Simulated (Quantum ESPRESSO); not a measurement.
# Magnetic state of Fe2O3 (Hematite) from several starts, part 2 of 3

Aim: find out which collinear order of Fe2O3 (Hematite) costs least.

Quantum ESPRESSO 7.5; PBE with U = 4.5 eV on Fe d (ortho-atomic projectors); plane waves with GBRV 1.5 PBE potentials, no spin-orbit coupling.

So far, absolute magnetization (μB): step 2 (start 1: ferro ++++) 20.0.

## 3. Run 2 (antiferro ++−−)

pw.in

```
&CONTROL
  calculation = 'scf'
  prefix = 'pwscf'
  outdir = './tmp'
  pseudo_dir = './pseudo'
  disk_io = 'nowf'
  tprnfor = .true.
  tstress = .true.
/
&SYSTEM
  ibrav = 0
  celldm(1) = 8
  nat = 10
  ntyp = 3
  ecutwfc = 40
  ecutrho = 280
  nbnd = 64
  occupations = 'smearing'
  smearing = 'fd'
  degauss = 0.00734986
  nspin = 2
  starting_magnetization(1) = 0.25
  starting_magnetization(2) = -0.25
  starting_magnetization(3) = 0
/
&ELECTRONS
  conv_thr = 2d-08
  electron_maxstep = 150
  mixing_beta = 0.3
/
ATOMIC_SPECIES
Fe1    55.8450 fe_pbe_v1.5.uspp.F.UPF
Fe2    55.8450 fe_pbe_v1.5.uspp.F.UPF
O      15.9990 o_pbe_v1.2.uspp.F.UPF
CELL_PARAMETERS alat
   0.5950275134915    0.3435392950923    1.0843878411890
  -0.5950275134915    0.3435392950923    1.0843878411890
   0.0000000000000   -0.6870785901845    1.0843878411890
ATOMIC_POSITIONS crystal
Fe1     0.3553000000    0.3553000000    0.3553000000
Fe1     0.1447000000    0.1447000000    0.1447000000
Fe2     0.6447000000    0.6447000000    0.6447000000
Fe2     0.8553000000    0.8553000000    0.8553000000
O       0.5559000000    0.9441000000    0.2500000000
O       0.2500000000    0.5559000000    0.9441000000
O       0.9441000000    0.2500000000    0.5559000000
O       0.4441000000    0.0559000000    0.7500000000
O       0.7500000000    0.4441000000    0.0559000000
O       0.0559000000    0.7500000000    0.4441000000
K_POINTS automatic
6 6 6 0 0 0
HUBBARD {ortho-atomic}
U Fe1-3d 4.5000
U Fe2-3d 4.5000
```

Run with:

```bash
$ OMP_NUM_THREADS=1 mpirun -n 4 pw.x -nk 4 -in pw.in > pw.out
```

What it wrote:

```text
[banner, memory and clock lines left out]
Program PWSCF v.7.5 starts

     Message from routine setup:
     using ibrav=0 with symmetry is DISCOURAGED, use correct ibrav instead

     bravais-lattice index     =            0
     lattice parameter (alat)  =       8.0000  a.u.
     unit-cell volume          =     680.9564 (a.u.)^3
     number of atoms/cell      =           10
     number of atomic types    =            3
     number of electrons       =       100.00
     number of Kohn-Sham states=           64
     kinetic-energy cutoff     =      40.0000  Ry
     charge density cutoff     =     280.0000  Ry
     scf convergence threshold =      2.0E-08
     mixing beta               =       0.3000
     number of iterations used =            8  plain     mixing
     Exchange-correlation= SLA  PW   PBE  PBE
                           (   1   4   3   4   0   0   0)
     Hubbard projectors: ortho-atomic
     Hubbard parameters of DFT+U (Dudarev formulation) in eV:
     U(Fe1-3d) =  4.5000
     U(Fe2-3d) =  4.5000

     Internal variables: lda_plus_u =T, lda_plus_u_kind = 0

     Internal variables: orbital_resolved =F, hub_pot_fix =F, apply_U = F

     celldm(1)=   8.000000  celldm(2)=   0.000000  celldm(3)=   0.000000
     celldm(4)=   0.000000  celldm(5)=   0.000000  celldm(6)=   0.000000

     crystal axes: (cart. coord. in units of alat)
               a(1) = (   0.595028   0.343539   1.084388 )
               a(2) = (  -0.595028   0.343539   1.084388 )
               a(3) = (   0.000000  -0.687079   1.084388 )

     reciprocal axes: (cart. coord. in units 2 pi/alat)
               b(1) = (  0.840297  0.485146  0.307393 )
               b(2) = ( -0.840297  0.485146  0.307393 )
               b(3) = (  0.000000 -0.970292  0.307393 )

     PseudoPot. # 1 for Fe read from file:
     fe_pbe_v1.5.uspp.F.UPF
     Pseudo is Ultrasoft + core correction, Zval = 16.0

     PseudoPot. # 2 for Fe read from file:
     fe_pbe_v1.5.uspp.F.UPF
     Pseudo is Ultrasoft + core correction, Zval = 16.0

     PseudoPot. # 3 for O  read from file:
     o_pbe_v1.2.uspp.F.UPF
     Pseudo is Ultrasoft + core correction, Zval =  6.0

     atomic species   valence    mass     pseudopotential
     Fe1              16.00    55.84500     Fe( 1.00)
     Fe2              16.00    55.84500     Fe( 1.00)
     O                 6.00    15.99900     O ( 1.00)

     Starting magnetic structure
     atomic species   magnetization
     Fe1             0.250
     Fe2            -0.250
     O               0.000

      6 Sym. Ops. (no inversion) found ( 3 have fractional translation)

   Cartesian axes

     site n.     atom                  positions (alat units)
         1        Fe1    tau(   1) = (   0.0000000   0.0000000   1.1558490  )
         2        Fe1    tau(   2) = (   0.0000000   0.0000000   0.4707328  )
         3        Fe2    tau(   3) = (  -0.0000000   0.0000000   2.0973145  )
         4        Fe2    tau(   4) = (  -0.0000000   0.0000000   2.7824308  )
         5        O      tau(   5) = (  -0.2309897   0.3435393   1.8976787  )
         6        O      tau(   6) = (  -0.1820189  -0.3718126   1.8976787  )
         7        O      tau(   7) = (   0.4130086   0.0282733   1.8976787  )
         8        O      tau(   8) = (   0.2309897  -0.3435393   1.3554848  )
         9        O      tau(   9) = (   0.1820189   0.3718126   1.3554848  )
        10        O      tau(  10) = (  -0.4130086  -0.0282733   1.3554848  )

     number of k points=    32  Fermi-Dirac smearing, width (Ry)=  0.0073
                       cart. coord. in units 2pi/alat
        k(    1) = (   0.0000000   0.0000000   0.0000000), wk =   0.0046296
        k(    2) = (   0.0000000  -0.1617153   0.0512322), wk =   0.0277778
        k(    3) = (   0.0000000  -0.3234306   0.1024644), wk =   0.0277778
        k(    4) = (   0.0000000   0.4851459  -0.1536965), wk =   0.0138889
        k(    5) = (  -0.1400495  -0.0808576   0.1024644), wk =   0.0277778
        [... 27 further k-points ...]

     Dense  grid:    53915 G-vectors     FFT dimensions: (  60,  60,  60)

     Smooth grid:    23225 G-vectors     FFT dimensions: (  48,  48,  48)

     Check: negative core charge=   -0.000040
     Generating pointlists ...
     new r_m :   0.1896 (alat units)  1.5167 (a.u.) for type    1
     new r_m :   0.1896 (alat units)  1.5167 (a.u.) for type    2
     new r_m :   0.1896 (alat units)  1.5167 (a.u.) for type    3

     Initial potential from superposition of free atoms

     starting charge      96.0000, renormalised to     100.0000

     STARTING HUBBARD OCCUPATIONS:

     =================== HUBBARD OCCUPATIONS ===================
     ------------------------ ATOM    1 ------------------------
     Tr[ns(  1)] (up, down, total) =   5.00000  0.00000  5.00000
     Atomic magnetic moment for atom   1 =   5.00000
     [... lines left out ...]
     ------------------------ ATOM    2 ------------------------
     Tr[ns(  2)] (up, down, total) =   5.00000  0.00000  5.00000
     Atomic magnetic moment for atom   2 =   5.00000
     [... lines left out ...]
     ------------------------ ATOM    3 ------------------------
     Tr[ns(  3)] (up, down, total) =   0.00000  5.00000  5.00000
     Atomic magnetic moment for atom   3 =  -5.00000
     [... lines left out ...]
     ------------------------ ATOM    4 ------------------------
     Tr[ns(  4)] (up, down, total) =   0.00000  5.00000  5.00000
     Atomic magnetic moment for atom   4 =  -5.00000
     [... lines left out ...]
     Number of occupied Hubbard levels =   20.0000

     Atomic wfc used for Hubbard projectors are orthogonalized

     Starting wfcs are   76 randomized atomic wfcs

     Self-consistent Calculation

     iteration #  1     ecut=    40.00 Ry     beta= 0.30
     Davidson diagonalization with overlap
     ethr =  1.00E-02,  avg # of iterations =  2.5

     =================== HUBBARD OCCUPATIONS ===================
     ------------------------ ATOM    1 ------------------------
     Tr[ns(  1)] (up, down, total) =   4.91550  0.26091  5.17640
     Atomic magnetic moment for atom   1 =   4.65459
     [... lines left out ...]
     ------------------------ ATOM    2 ------------------------
     Tr[ns(  2)] (up, down, total) =   4.91550  0.26091  5.17640
     Atomic magnetic moment for atom   2 =   4.65459
     [... lines left out ...]
     ------------------------ ATOM    3 ------------------------
     Tr[ns(  3)] (up, down, total) =   0.26091  4.91553  5.17644
     Atomic magnetic moment for atom   3 =  -4.65462
     [... lines left out ...]
     ------------------------ ATOM    4 ------------------------
     Tr[ns(  4)] (up, down, total) =   0.26091  4.91553  5.17644
     Atomic magnetic moment for atom   4 =  -4.65462
     [... lines left out ...]
     Number of occupied Hubbard levels =   20.7057

     total energy              =   -1193.89968330 Ry
     estimated scf accuracy    <       4.03120276 Ry

     total magnetization       =    -0.00 Bohr mag/cell
     absolute magnetization    =    18.84 Bohr mag/cell

     iteration #  2     ecut=    40.00 Ry     beta= 0.30
     Davidson diagonalization with overlap
     ethr =  4.03E-03,  avg # of iterations =  2.0

     total energy              =   -1194.65644685 Ry
     estimated scf accuracy    <       0.24109086 Ry

     total magnetization       =    -0.00 Bohr mag/cell
     absolute magnetization    =    17.42 Bohr mag/cell

     [... further iterations left out ...]

     iteration # 11     ecut=    40.00 Ry     beta= 0.30
     Davidson diagonalization with overlap
     ethr =  1.16E-10,  avg # of iterations =  2.0

     total energy              =   -1194.71812398 Ry
     estimated scf accuracy    <       0.00000003 Ry

     total magnetization       =    -0.00 Bohr mag/cell
     absolute magnetization    =    17.69 Bohr mag/cell

     iteration # 12     ecut=    40.00 Ry     beta= 0.30
     Davidson diagonalization with overlap
     ethr =  2.56E-11,  avg # of iterations =  2.0

     Magnetic moment per site  (integrated on atomic sphere of radius R)
     atom   1 (R=0.190)  charge= 12.8665  magn=  3.8945
     atom   2 (R=0.190)  charge= 12.8665  magn=  3.8945
     atom   3 (R=0.190)  charge= 12.8665  magn= -3.8945
     atom   4 (R=0.190)  charge= 12.8665  magn= -3.8945
     atom   5 (R=0.190)  charge=  5.4100  magn= -0.0746
     atom   6 (R=0.190)  charge=  5.4100  magn= -0.0746
     atom   7 (R=0.190)  charge=  5.4100  magn= -0.0746
     atom   8 (R=0.190)  charge=  5.4100  magn=  0.0746
     atom   9 (R=0.190)  charge=  5.4100  magn=  0.0746
     atom  10 (R=0.190)  charge=  5.4100  magn=  0.0746

     End of self-consistent calculation

     =================== HUBBARD OCCUPATIONS ===================
     ------------------------ ATOM    1 ------------------------
     Tr[ns(  1)] (up, down, total) =   4.96821  0.73285  5.70106
     Atomic magnetic moment for atom   1 =   4.23536
     [... lines left out ...]
     ------------------------ ATOM    2 ------------------------
     Tr[ns(  2)] (up, down, total) =   4.96821  0.73285  5.70106
     Atomic magnetic moment for atom   2 =   4.23536
     [... lines left out ...]
     ------------------------ ATOM    3 ------------------------
     Tr[ns(  3)] (up, down, total) =   0.73285  4.96821  5.70106
     Atomic magnetic moment for atom   3 =  -4.23536
     [... lines left out ...]
     ------------------------ ATOM    4 ------------------------
     Tr[ns(  4)] (up, down, total) =   0.73285  4.96821  5.70106
     Atomic magnetic moment for atom   4 =  -4.23536
     [... lines left out ...]
     Number of occupied Hubbard levels =   22.8042

     [... lines left out ...]
     the Fermi energy is    11.7643 ev

!    total energy              =   -1194.71812416 Ry
     estimated scf accuracy    <          6.9E-09 Ry
     smearing contrib. (-TS)   =      -0.00000432 Ry
     internal energy E=F+TS    =   -1194.71811984 Ry

     The total energy is F=E-TS. E is the sum of the following terms:
     one-electron contribution =    -642.23892921 Ry
     hartree contribution      =     369.57878764 Ry
     xc contribution           =    -161.00621322 Ry
     ewald contribution        =    -761.46415663 Ry
     Hubbard energy            =       0.41239159 Ry

     total magnetization       =    -0.00 Bohr mag/cell
     absolute magnetization    =    17.69 Bohr mag/cell

     convergence has been achieved in  12 iterations

     Forces acting on atoms (cartesian axes, Ry/au):

     atom    1 type  1   force =    -0.00000000   -0.00000000   -0.01609568
     atom    2 type  1   force =     0.00000000    0.00000000    0.01609568
     atom    3 type  2   force =     0.00000000    0.00000000    0.01610244
     atom    4 type  2   force =    -0.00000000   -0.00000000   -0.01610244
     atom    5 type  3   force =    -0.01233033   -0.00000000   -0.00000000
     atom    6 type  3   force =     0.00616516   -0.01067838    0.00000000
     atom    7 type  3   force =     0.00616516    0.01067838   -0.00000000
     atom    8 type  3   force =     0.01233099   -0.00000000   -0.00000000
     atom    9 type  3   force =    -0.00616550    0.01067895   -0.00000000
     atom   10 type  3   force =    -0.00616550   -0.01067895    0.00000000

     Total force =     0.044147     Total SCF correction =     0.000138

     Computing stress (Cartesian axis) and pressure

          total   stress  (Ry/bohr**3)                   (kbar)     P=      113.07
   0.00089514  -0.00000000   0.00000000          131.68       -0.00        0.00
   0.00000000   0.00089514  -0.00000000            0.00      131.68       -0.00
  -0.00000000  -0.00000000   0.00051558           -0.00       -0.00       75.85
```

The job ended after 2.5 min (4 MPI ranks of Arm Neoverse V1, shared host; peak memory 0.83 GiB).

Spin moment in the atom's sphere by atom:

| atom | spin moment in the atom's sphere (μB) |
| --- | --- |
| Fe1 | 3.89 |
| Fe2 | 3.89 |
| Fe3 | -3.89 |
| Fe4 | -3.89 |
| O5 | -0.07 |
| O6 | -0.07 |
| O7 | -0.07 |
| O8 | 0.07 |
| O9 | 0.07 |
| O10 | 0.07 |

Read from the output:

* smearing term TS: 5.88e-5 eV
* pressure: 11.31 GPa
* magnetization: 0 μB
* absolute magnetization: 17.70 μB
* final state: antiferromagnetic

Spin density in the ac plane of the conventional cell at fractional y = 0.000, with atoms of Fe and O within 0.2 Å of it.

Ten even steps from '_' (-7.88 × 1e0 e/Å³) to '@' (7.84 × 1e0 e/Å³), each cell a mean:
```
++++++++++++++++++++++++++++
++++++++++++++++++++++++++++
**++++++++++++++++++++++++**
@@**++++++++++++++++++++++%%
++++++++++++++++++++++++++++
++++++++====++++++++++++++++
++++++++====++++++++++++++++
**++++++++++++++++++++++++**
@@**++++++++++++++++++++++%%
++++++++++++++++++++++++++++
++++++++++++++++++++++++++++
++++++++++++++++++++++++++++
++++++++++++++++++++++++++++
====++========++++++++++====
--====++======++++++++====--
__--====++++++++++++++====..
======++++++++++++++++++====
==++++++++++++++++++==++++++
====++++++++++++++++++++++==
--======++++++++++++++====--
__--==++++++++++++++======..
==============++++++++======
====++========++++++++++====
++++++++++++++++++++++++++++
```
Columns run along a (5.0 Å), rows up along c (13.8 Å), edges of the conventional cell, whose origin can differ from the input's. Atoms in or near the plane, at fractional coordinates: Fe at (0.00, 0.86), Fe at (0.00, 0.64), Fe at (0.00, 0.14), Fe at (0.00, 0.36), O at (0.31, 0.75), O at (0.33, 0.42), O at (0.36, 0.08), O at (0.69, 0.25), O at (0.67, 0.58), O at (0.64, 0.92).

Valence density in the ac plane of the conventional cell at fractional y = 0.000, with atoms of Fe and O within 0.2 Å of it. It is the smooth field of the valence electrons, not physical close to the nuclei.

Values in e/Å³, 24 rows by 14 columns, each cell a mean:
```
 0  0  0  0  0  0  0  0  1  1  1  0  0  0
 0  0  0  0  0  0  0  1  4  6  3  1  0  0
10  3  0  0  0  0  0  1  3  4  2  1  1  8
22  9  1  0  0  0  0  0  0  0  0  0  3 18
 4  1  1  1  1  1  0  0  0  0  0  0  1  3
 0  0  1  4  6  4  1  0  0  0  0  0  0  0
 0  0  1  3  5  3  1  0  0  0  0  0  0  0
 9  3  1  0  1  0  0  0  0  0  0  0  1  7
22  9  1  0  0  0  0  0  1  1  1  1  3 19
 5  2  0  0  0  0  0  1  4  6  3  1  1  3
 0  0  0  0  0  0  0  1  3  4  2  1  0  0
 0  0  0  0  0  0  0  0  0  1  0  0  0  0
 0  0  0  0  1  1  1  0  0  0  0  0  0  0
 0  0  0  2  5  5  2  1  0  0  0  0  0  0
10  4  1  2  4  4  2  0  0  0  0  0  1  8
22  9  1  0  0  0  0  0  0  0  0  0  3 18
 4  1  0  0  0  0  0  0  1  1  1  1  1  3
 0  0  0  0  0  0  0  1  2  6  5  2  1  0
 0  0  0  0  0  0  0  0  2  4  4  2  0  0
 9  3  0  0  0  0  0  0  0  0  1  0  1  7
22 10  1  1  1  1  1  0  0  0  0  0  3 19
 5  2  1  2  5  5  2  0  0  0  0  0  1  3
 0  0  0  1  4  4  2  0  0  0  0  0  0  0
 0  0  0  0  0  1  0  0  0  0  0  0  0  0
```
Columns run along a (5.0 Å), rows up along c (13.8 Å), edges of the conventional cell, whose origin can differ from the input's. Atoms in or near the plane, at fractional coordinates: Fe at (0.00, 0.86), Fe at (0.00, 0.64), Fe at (0.00, 0.14), Fe at (0.00, 0.36), O at (0.31, 0.75), O at (0.33, 0.42), O at (0.36, 0.08), O at (0.69, 0.25), O at (0.67, 0.58), O at (0.64, 0.92).

(Continued in part 3 of 3.)

[Logs and program files are shortened in this print: banners, set-up blocks, solver, clock and traceback lines can be left out without a mark of their own.]

[Logs are printed without paths, hosts, clocks, repeated set-up lines and the standing remarks that a program may print on its own settings, such as how far it seeks lower states.]

[Hosts, paths, dates, database ids (printed as entryN), source tags and the programs' standing remarks are cut or masked in the printed files.]

[Where a cell is said to come from a database of computed structures, the database is the Materials Project.]
